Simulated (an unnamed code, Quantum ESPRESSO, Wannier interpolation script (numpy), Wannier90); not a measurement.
# 2H NiF2 monolayer: intrinsic Hall effects, part 2 of 2

Wanted: a Wannier model of 2H NiF2 monolayer with spin–orbit coupling, checked against the run, and its Hall response.

unnamed code; PBE, plane waves, spinors with spin–orbit coupling; Wannier interpolation.

So far. Step 5 (Topological invariants): The lowest 32 bands and the next ones touch, or come too close for this mesh to tell, so no index of the whole zone is read. Step 6 (Wannier functions): The run wrote the overlaps, projections and energies for the next step.

## 7. Berry-phase sums

Level of this step: Wannier interpolation of PBE plane-wave DFT on spinors with spin-orbit coupling, norm-conserving fully relativistic potentials; rigid bands, intrinsic parts; majority spin along the axis (Wannier interpolation script (numpy)).

Now the model is summed over the zone. Several meshes show the convergence; the finer ones use the symmetry of the state to skip equivalent points.

A script picks the subspace from the projections, lowers the spread by a short descent, and takes spin and orbital operators from the orthonormalised projections. Pairs of states closer than 0.02 eV are damped in the spin and orbital sums (the key broadening serves the optics alone). Meshes are rounded to multiples of the Wannier mesh, and the results are averaged over the point group, which imposes its zeros and equalities. The tops of the windows are set anew from the energies on the Wannier mesh. The cell holds 15.3 Å along the normal, vacuum included. Logs give S/cm of that cell; tables and results give the sheet's conductance, and components with a current or field along the normal have no meaning. The axis is that of the majority spin, which the programs print as a positive magnetization.

Input file berry.in:

```
seed = w
model = projections
fermi_energy = -3.12158
temperature = 100
threads = 4
electrons = 24
moments = -0.000 -0.000 1.612  -0.000 -0.000 0.282  0.000 0.000 0.282
meshes = 65 65 1  140 140 1  210 210 1
reduce_mesh = true
outer_window = -26.82 8.89
frozen_window = -26.82 -0.62
subspace_iterations = 15
spread_steps = 150
start = atomic
broadening = 0.05
plane = -0.5 -0.5 -0.0  1 0 0  0 1 0
plane_points = 61
node_window = 0.2
node_mesh = 14
tight_binding_limit = true
bands_file = bands.tsv
path = 0 0 0  0.5 -0 0  0.33333333 0.33333333 0  0 0 0
check_window = 1.5
```

On the command line:

```bash
$ python berry.py berry.in
```

What it wrote:

```text
Wannier interpolation of Berry-phase quantities

 bands 48, functions 28, k-points 25 (5 5 1), neighbours 8
 states in the outer window: 30 to 39; frozen: 26 to 27
 subspace: Omega_I = 13.0774 A^2 after 15 iterations; least singular value of the projections 4.75e-01; spread descent 150 steps; share on the trial orbitals 0.9969
 total spread 14.8908 A^2
   n      centre (A)                     spread (A^2)
   1    0.0000    0.0044    7.6700     1.9087
   2    0.0000    0.0083    7.6700     1.9668
   3    0.0000    0.0000    7.6700     0.4289
   4    0.0000    0.0001    7.6700     0.4473
   5    0.0000    0.0036    7.6700     0.3719
   6    0.0000    0.0048    7.6700     0.4060
[...]
sums are averaged over 12 operations of the point group (6 with time reversal)
 Fermi level of the model for 24 electrons at 100 K: -3.0958 eV (+26 meV from the typed one)

 bands on the path within 1.5 eV of the Fermi level: miss against the run's own, r.m.s. 2.2 meV, largest 8 meV (472 levels)
 model ready after 4 s

 anomalous Hall conductivity at the Fermi level (S/cm)
   mesh            T = 0: yz          zx          xy    |  T: yz          zx          xy       seconds   points summed
   65   65    1          0.0         0.0         3.4  |         0.0         0.0        13.7       1.4      4225
  140  140    1          0.0         0.0         3.0  |         0.0         0.0        13.6       1.2      3625
  210  210    1          0.0         0.0         3.0  |         0.0         0.0        13.6       2.6      7900
 mesh 65 65 1: spin Hall z:xy x:yz y:zx       4.2      -2.3      -1.1; orbital      24.2    -116.5      -4.6; Nernst   0.000   0.000  -0.270
 mesh 140 140 1: spin Hall z:xy x:yz y:zx       4.1      -2.3      -1.1; orbital      23.9    -116.5      -4.9; Nernst   0.000   0.000  -0.270
 mesh 210 210 1: spin Hall z:xy x:yz y:zx       4.1      -2.3      -1.1; orbital      24.0    -116.5      -4.8; Nernst   0.000   0.000  -0.271
 without the off-diagonal position elements, mesh 140 140 1, at T:         0.0         0.0        11.2
 largest part removed by the averaging on the shifted mesh 65 65 1 (noise of model and mesh): ahc 0, shc 0, ohc 0

 at the Fermi level, T = 100 K: states below 24.000, density of states 3.287 /eV a cell
 anomalous Nernst conductivity yz zx xy (A/(m K)):     0.000     0.000    -0.271
 plasma energies xx yy zz (eV):    0.559    0.559    0.000
 spin moment of the model (muB):    0.000    0.000    1.990
 orbital moment about the atoms (muB):   0.0000   0.0000   0.1776
 spin Hall conductivity ((hbar/e) S/cm); rows current, columns field
   x         0.0        0.0        0.0
             0.0        0.0       -2.3
             0.0        1.1        0.0
   y         0.0        0.0        2.3
             0.0        0.0        0.0
            -1.1        0.0        0.0
   z         0.0        4.1        0.0
            -4.1        0.0        0.0
             0.0        0.0        0.0
 orbital (atom-centred) Hall conductivity ((hbar/e) S/cm); rows current, columns field
   x         0.0        0.0        0.0
             0.0        0.0     -116.5
             0.0        4.8        0.0
   y         0.0        0.0      116.5
             0.0        0.0        0.0
            -4.8        0.0        0.0
   z         0.0       24.0        0.0
           -24.0        0.0        0.0
             0.0        0.0        0.0
[...]
curvature map on 61 x 61 points: largest |Omega| x y z (A^2)        0.0        0.0        2.3

 touching points of neighbouring bands within 0.2 eV: 0 found (0 s; the search isn't exhaustive)
    k (fractional)              lower band  E-EF (eV)  Chern number

 done after 12 s
```

It took 12 s on 4 threads of Arm Neoverse V2, shared host; peak memory 0.14 GiB; 31 s of CPU time.

Counting electrons on the dense mesh moves the Fermi energy by +26 meV from the typed one; the mesh and smearing of the self-consistent run and the miss of the model all enter. All sums of the script use the moved value.

The model follows the run's bands within 1.5 eV of the Fermi energy to 2.2 meV r.m.s. and 8.2 meV at worst, inside the 50 and 400 meV that were set as limits.

Wannier model against the run's bands. The electronic bands at the labelled points (eV, zero at the Fermi level of the self-consistent run; # counts the bands kept):

| point | #16 | #17 | #18 | #19 | #20 | #21 | #22 | #23 |
| --- | --- | --- | --- | --- | --- | --- | --- | --- |
| Γ | -1.39 | -1.26 | -0.33 | -0.19 | 0.05 | 0.14 | 2.37 | 2.75 |
| 0.53 of the way | -1.55 | -1.41 | -0.43 | -0.26 | 0.09 | 0.42 | 4.88 | 5.17 |
| M | -1.68 | -1.56 | -0.62 | -0.28 | 0.29 | 0.62 | 7.93 | 8.30 |
| 0.47 of the way | -1.64 | -1.43 | -0.92 | -0.01 | 0.22 | 0.71 | 8.29 | 8.71 |
| K | -1.41 | -1.29 | -1.29 | 0.14 | 0.22 | 0.76 | 8.87 | 9.34 |
| 0.53 of the way | -1.52 | -1.45 | -0.50 | -0.18 | 0.02 | 0.48 | 4.92 | 5.20 |
| Γ | -1.39 | -1.26 | -0.33 | -0.19 | 0.05 | 0.14 | 2.37 | 2.75 |

The same for DFT:

| point | #16 | #17 | #18 | #19 | #20 | #21 | #22 | #23 |
| --- | --- | --- | --- | --- | --- | --- | --- | --- |
| Γ | -1.50 | -1.39 | -1.26 | -0.33 | -0.19 | 0.05 | 0.14 | 2.37 |
| M | -1.74 | -1.68 | -1.56 | -0.63 | -0.28 | 0.29 | 0.62 | 7.16 |
| K | -1.71 | -1.41 | -1.29 | -1.28 | 0.14 | 0.22 | 0.76 | 7.89 |
| Γ | -1.50 | -1.39 | -1.26 | -0.33 | -0.19 | 0.05 | 0.14 | 2.37 |

On the meshes from coarse to fine the Hall conductance at 100 K reads 0.054, 0.054 and 0.054 e²/h. The value is small.

On the meshes from coarse to fine the spin Hall component z:xy at 100 K reads 0.017, 0.016 and 0.016 (hbar/e) e²/h. The value is small.

T = 100 K, mesh [210, 210, 1]. The anomalous Hall conductivity, xy by shift of the Fermi energy, zero at the neutral filling:

| shift of the Fermi energy (eV) | anomalous Hall conductivity, xy (e²/h) |
| --- | --- |
| -1.50 | -0.396 |
| -1.40 | 0.002 |
| -1.30 | -0.135 |
| -1.20 | -0.3 |
| -1.10 | -0.219 |
| -1.00 | -0.127 |
| -0.90 | -0.078 |
| -0.80 | -0.044 |
| -0.65 | -0.014 |
| -0.55 | -0.034 |
| -0.45 | -0.197 |
| -0.35 | -0.862 |
| -0.25 | -0.011 |
| -0.15 | 0.056 |
| -0.05 | 0.046 |
| 0.00 | 0.054 |
| 0.05 | 0.757 |
| 0.15 | 0.616 |
| 0.25 | 0.253 |
| 0.35 | 0.086 |
| 0.45 | 0.021 |
| 0.55 | -0.01 |
| 0.65 | 0.015 |
| 0.80 | 0 |
| 0.90 | 0 |
| 1.00 | 0 |
| 1.10 | 0 |
| 1.20 | 0 |
| 1.30 | 0 |
| 1.40 | 0 |
| 1.50 | 0 |

Bands and moments of 0 K. Table of anomalous Nernst conductivity, xy by T:

| T (K) | anomalous Nernst conductivity, xy (nA/K) |
| --- | --- |
| 50 | -0.081 |
| 100 | -0.416 |
| 150 | -0.818 |
| 200 | -1.12 |
| 300 | -1.45 |
| 400 | -1.54 |
| 500 | -1.53 |

T = 100 K, mesh [210, 210, 1]. Table of spin Hall conductivity, z:xy by shift of the Fermi energy, zero at the neutral filling:

shift of the Fermi energy (eV), spin Hall conductivity, z:xy ((hbar/e) e²/h) and a bar from the least value:
```
    -1.50      0.069 ###################
    -1.35     -0.019 ###############
    -1.20     -0.131 ###########
    -1.05     -0.080 #############
    -0.95     -0.048 ##############
    -0.80     -0.022 ###############
    -0.65     -0.008 ################
    -0.50     -0.038 ###############
    -0.35     -0.411 
    -0.20      0.015 #################
    -0.05      0.011 #################
     0.00      0.016 #################
     0.05      0.356 ##############################
     0.20      0.183 #######################
     0.35      0.042 ##################
     0.50      0.000 ################
     0.65      0.002 ################
     0.80     -0.002 ################
     0.95     -0.002 ################
     1.05     -0.002 ################
     1.20     -0.002 ################
     1.35     -0.002 ################
     1.50     -0.002 ################
```

The orbital current is built from atom-centred L of all projected shells; its size, and at times its sign, hang on that choice and on the model.

T = 100 K, mesh [210, 210, 1]. The orbital Hall conductivity, z:xy by shift of the Fermi energy, zero at the neutral filling:

| shift of the Fermi energy (eV) | orbital Hall conductivity, z:xy ((hbar/e) e²/h) |
| --- | --- |
| -1.50 | -0.072 |
| -1.35 | -0.279 |
| -1.20 | -0.083 |
| -1.05 | 0.073 |
| -0.95 | 0.108 |
| -0.80 | 0.089 |
| -0.65 | 0.031 |
| -0.50 | 0.033 |
| -0.35 | 0.74 |
| -0.20 | -0.083 |
| -0.05 | -0.131 |
| 0.00 | 0.095 |
| 0.05 | 0.981 |
| 0.20 | 1.64 |
| 0.35 | 1.66 |
| 0.50 | 0.994 |
| 0.65 | -0.061 |
| 0.80 | -0.143 |
| 0.95 | -0.143 |
| 1.05 | -0.143 |
| 1.20 | -0.143 |
| 1.35 | -0.143 |
| 1.50 | -0.143 |

Sign(Ω) log10(1 + |Ω|/Å²), Ω along z of the filled states over k along [1.0, 0.0, 0.0] and k along [0.0, 1.0, 0.0].

Ten even steps from '_' (-0.267) to '@' (0.312), each cell a mean:
```
==----::::............::::--====++****####******######**++++
++++==----::::......::::::--====++****##**++++++++++**##****
****++====--::::::::::::----====++****##++++++++**++++**####
##****++====----::::::::----====++****##**++++******++++**##
####****++++====------------====++****####**++++******++++**
####******++++========----======++****######**++++++++++++**
######****++++++================++******########**++++++++##
####********@@@@##==============**@@@@##****################
##**********@@@@@@**..========--::##@@@@##**********########
******++++++++##%%**__..========..__++%%##++++++++++********
++++++++++++++==++==::============--::--================++++
--==================================================--------
------------------============================--------------
::::::::::::::::------==========::::==========------::::::::
..............::::::------====--..::..--======------::::::..
....______........::::::--======**%%%%**++====------::::....
..____________......::::----====**@@@@@@##======----::::....
..______________......::----====++**%%%%##++++====----::::..
....______________....::::--====++************++====----::..
::....____________....::::--====++****######****++++==----::
::::....__________....::::--====++****##########****++====--
----::::..............::::--====++****######%%######**++++==
```
Columns: k along [1.0, 0.0, 0.0] from -0.5 to 0.5; rows upwards: k along [0.0, 1.0, 0.0] from -0.5 to 0.5.

## 8. A variant

One choice of the model is changed to see whether the results hang on it: no averaging over the point group.

Input file berry.in:

```
seed = w
model = projections
fermi_energy = -3.12158
temperature = 100
threads = 4
electrons = 24
moments = -0.000 -0.000 1.612  -0.000 -0.000 0.282  0.000 0.000 0.282
meshes = 65 65 1
outer_window = -26.82 8.89
frozen_window = -26.82 -0.62
subspace_iterations = 15
spread_steps = 150
start = atomic
broadening = 0.05
symmetrise = false
reduce_mesh = false
bands_file = bands.tsv
path = 0 0 0  0.5 -0 0  0.33333333 0.33333333 0  0 0 0
check_window = 1.5
```

On the command line:

```bash
$ python berry.py berry.in
```

What it wrote:

```text
Wannier interpolation of Berry-phase quantities

 bands 48, functions 28, k-points 25 (5 5 1), neighbours 8
 states in the outer window: 30 to 39; frozen: 26 to 27
 subspace: Omega_I = 13.0774 A^2 after 15 iterations; least singular value of the projections 4.75e-01; spread descent 150 steps; share on the trial orbitals 0.9969
 total spread 14.8908 A^2
   n      centre (A)                     spread (A^2)
   1    0.0000    0.0044    7.6700     1.9087
   2    0.0000    0.0083    7.6700     1.9668
   3    0.0000    0.0000    7.6700     0.4289
   4    0.0000    0.0001    7.6700     0.4473
   5    0.0000    0.0036    7.6700     0.3719
   6    0.0000    0.0048    7.6700     0.4060
[...]
sums are averaged over 1 operations of the point group (0 with time reversal)
 Fermi level of the model for 24 electrons at 100 K: -3.0957 eV (+26 meV from the typed one)

 bands on the path within 1.5 eV of the Fermi level: miss against the run's own, r.m.s. 2.2 meV, largest 8 meV (472 levels)
 model ready after 4 s

 anomalous Hall conductivity at the Fermi level (S/cm)
   mesh            T = 0: yz          zx          xy    |  T: yz          zx          xy       seconds   points summed
   65   65    1          0.0         0.0         3.5  |         0.0         0.0        13.9       1.4      4225
 mesh 65 65 1: spin Hall z:xy x:yz y:zx       4.2      -2.3      -1.1; orbital      24.9    -116.5      -4.6; Nernst   0.000   0.000  -0.273
 largest part removed by the averaging on the shifted mesh 65 65 1 (noise of model and mesh): ahc 0, shc 0, ohc 0

 at the Fermi level, T = 100 K: states below 24.000, density of states 3.295 /eV a cell
 anomalous Nernst conductivity yz zx xy (A/(m K)):     0.000     0.000    -0.273
 plasma energies xx yy zz (eV):    0.562    0.561    0.000
 spin moment of the model (muB):    0.000    0.000    1.990
 orbital moment about the atoms (muB):   0.0000   0.0000   0.1780
 spin Hall conductivity ((hbar/e) S/cm); rows current, columns field
   x         0.0        0.0        0.0
             0.0        0.0       -2.3
             0.0        1.1        0.0
   y         0.0        0.0        2.3
             0.0        0.0        0.0
            -1.1        0.0        0.0
   z         0.0        4.2        0.0
            -4.2        0.0        0.0
             0.0        0.0        0.0
 orbital (atom-centred) Hall conductivity ((hbar/e) S/cm); rows current, columns field
   x         0.0        0.0        0.0
             0.0        0.0     -116.5
            -0.1        4.1        0.0
   y         0.0        0.0      116.4
             0.0        0.0        0.0
            -4.6        0.1        0.0
   z         0.1       24.9        0.0
           -24.1       -0.1        0.0
             0.0        0.0        0.0
[...]
done after 5 s
```

It took 5.4 s on 4 threads; peak memory 0.12 GiB.

Numbers from this step:

```yaml
gauge_invariant_spread: 13.08 Å²
miss_along_the_path_near_the_fermi_energy_r_m_s: 0.002178 eV
miss_along_the_path_near_the_fermi_energy_largest: 0.008164 eV
total_spread: 14.89 Å²
```

On the same mesh the Hall value goes from 0.0544 to 0.0550 e²/h; both are small. The Nernst value goes from -0.41 to -0.42 nA/K.

## 9. A changed input

The frozen window is ended under the Fermi energy on purpose, to show what it protects.

Input file berry.in:

```
seed = w
model = projections
fermi_energy = -3.12158
temperature = 100
threads = 4
electrons = 24
moments = -0.000 -0.000 1.612  -0.000 -0.000 0.282  0.000 0.000 0.282
meshes = 65 65 1  140 140 1
reduce_mesh = true
outer_window = -26.82 8.89
subspace_iterations = 15
spread_steps = 150
start = atomic
broadening = 0.05
frozen_window = -26.82 -3.62
bands_file = bands.tsv
path = 0 0 0  0.5 -0 0  0.33333333 0.33333333 0  0 0 0
check_window = 1.5
```

On the command line:

```bash
$ python berry.py berry.in
```

What it wrote:

```text
Wannier interpolation of Berry-phase quantities

 bands 48, functions 28, k-points 25 (5 5 1), neighbours 8
 states in the outer window: 30 to 39; frozen: 22 to 23
 subspace: Omega_I = 13.0188 A^2 after 15 iterations; least singular value of the projections 4.75e-01; spread descent 150 steps; share on the trial orbitals 0.9968
 total spread 14.8196 A^2
   n      centre (A)                     spread (A^2)
   1    0.0000    0.0045    7.6700     1.8858
   2    0.0000    0.0076    7.6700     1.9672
   3    0.0000    0.0000    7.6700     0.4291
   4    0.0000    0.0001    7.6700     0.4484
   5    0.0000    0.0036    7.6700     0.3719
   6    0.0000    0.0053    7.6700     0.3982
[...]
sums are averaged over 12 operations of the point group (6 with time reversal)
 Fermi level of the model for 24 electrons at 100 K: -3.0736 eV (+48 meV from the typed one)

 bands on the path within 1.5 eV of the Fermi level: miss against the run's own, r.m.s. 9.0 meV, largest 39 meV (456 levels)
 model ready after 3 s

 anomalous Hall conductivity at the Fermi level (S/cm)
   mesh            T = 0: yz          zx          xy    |  T: yz          zx          xy       seconds   points summed
   65   65    1          0.0         0.0         7.7  |         0.0         0.0        25.2       1.4      4225
  140  140    1          0.0         0.0         8.0  |         0.0         0.0        24.9       1.2      3625
 mesh 65 65 1: spin Hall z:xy x:yz y:zx      10.4      -2.3      -1.1; orbital      10.4    -115.9     -14.2; Nernst   0.000   0.000  -0.399
 mesh 140 140 1: spin Hall z:xy x:yz y:zx      10.3      -2.3      -1.1; orbital      10.4    -115.9     -14.2; Nernst   0.000   0.000  -0.397
 largest part removed by the averaging on the shifted mesh 65 65 1 (noise of model and mesh): ahc 0, shc 0, ohc 0

 at the Fermi level, T = 100 K: states below 23.999, density of states 3.512 /eV a cell
 anomalous Nernst conductivity yz zx xy (A/(m K)):     0.000     0.000    -0.397
 plasma energies xx yy zz (eV):    0.486    0.486    0.000
 spin moment of the model (muB):    0.000    0.000    1.990
 orbital moment about the atoms (muB):   0.0000   0.0000   0.1497
 spin Hall conductivity ((hbar/e) S/cm); rows current, columns field
   x         0.0        0.0        0.0
             0.0        0.0       -2.3
             0.0        1.1        0.0
   y         0.0        0.0        2.3
             0.0        0.0        0.0
            -1.1        0.0        0.0
   z         0.0       10.3        0.0
           -10.3        0.0        0.0
             0.0        0.0        0.0
 orbital (atom-centred) Hall conductivity ((hbar/e) S/cm); rows current, columns field
   x         0.0        0.0        0.0
             0.0        0.0     -115.9
             0.0       14.2        0.0
   y         0.0        0.0      115.9
             0.0        0.0        0.0
           -14.2        0.0        0.0
   z         0.0       10.4        0.0
           -10.4        0.0        0.0
             0.0        0.0        0.0
[...]
done after 6 s
```

It took 6 s on 4 threads; peak memory 0.13 GiB.

This step gave:

| Item | Value |
| --- | --- |
| gauge-invariant spread | 13.02 Å² |
| miss along the path near the Fermi energy, r.m.s. | 0.008957 eV |
| miss along the path near the Fermi energy, largest | 0.03853 eV |
| total spread | 14.82 Å² |

The miss along the path goes from 2.2 to 9.0 meV r.m.s. This model isn't held to the run's states at the Fermi energy, so its sums don't count.

## 10. Results

```yaml
state: ferromagnetic
anomalous_hall_conductivity_at_100_k_sigma_xy: 0.054 e²/h
anomalous_nernst_conductivity_at_100_k_alpha_xy: -0.416 nA/K
spin_hall_conductivity_z_xy_spin_current_field_at_100_k: 0.016 (hbar/e) e²/h
wannier_functions: 28, miss along the path 2.2 meV r.m.s. near the Fermi energy
```

**Reading.** At 100 K the intrinsic Hall conductivity of the sheet is 0.054 e²/h. The spin Hall conductivity z:xy is 0.016 (hbar/e) e²/h. A shift of the Fermi energy by ±0.1 eV moves the largest component between 0.046 and 0.917 e²/h, so doping, disorder or another functional can change it much. The curvature on the map reaches about 2.3 Å². In the results only the spin Hall component with the spin along the moments is given; where spin–orbit splittings are small, it also hangs on the damping of close pairs (0.02 eV here). Only the intrinsic part is computed; wherever there are carriers, scattering adds side-jump and skew parts of either sign. The typed magnetic state was kept; it was not shown to be the lowest, and a real sample may order otherwise. Without a Hubbard U, semilocal functionals describe the d shells of such compounds poorly.

[Logs and program files are shortened in this print: banners, set-up blocks, solver, clock and traceback lines can be left out without a mark of their own.]

[Logs are printed without paths, hosts, clocks, repeated set-up lines and the standing remarks that a program may print on its own settings, such as how far it seeks lower states.]

[Hosts, paths, dates, database ids (printed as entryN), source tags and the programs' standing remarks are cut or masked in the printed files.]

[Where a cell is said to come from a database of computed structures, the database is the Materials Project.]

[Lattice constants of own cells that a recipe calls measured were typed without a cited source.]

[This study's Quantum ESPRESSO runs used version 7.5.]
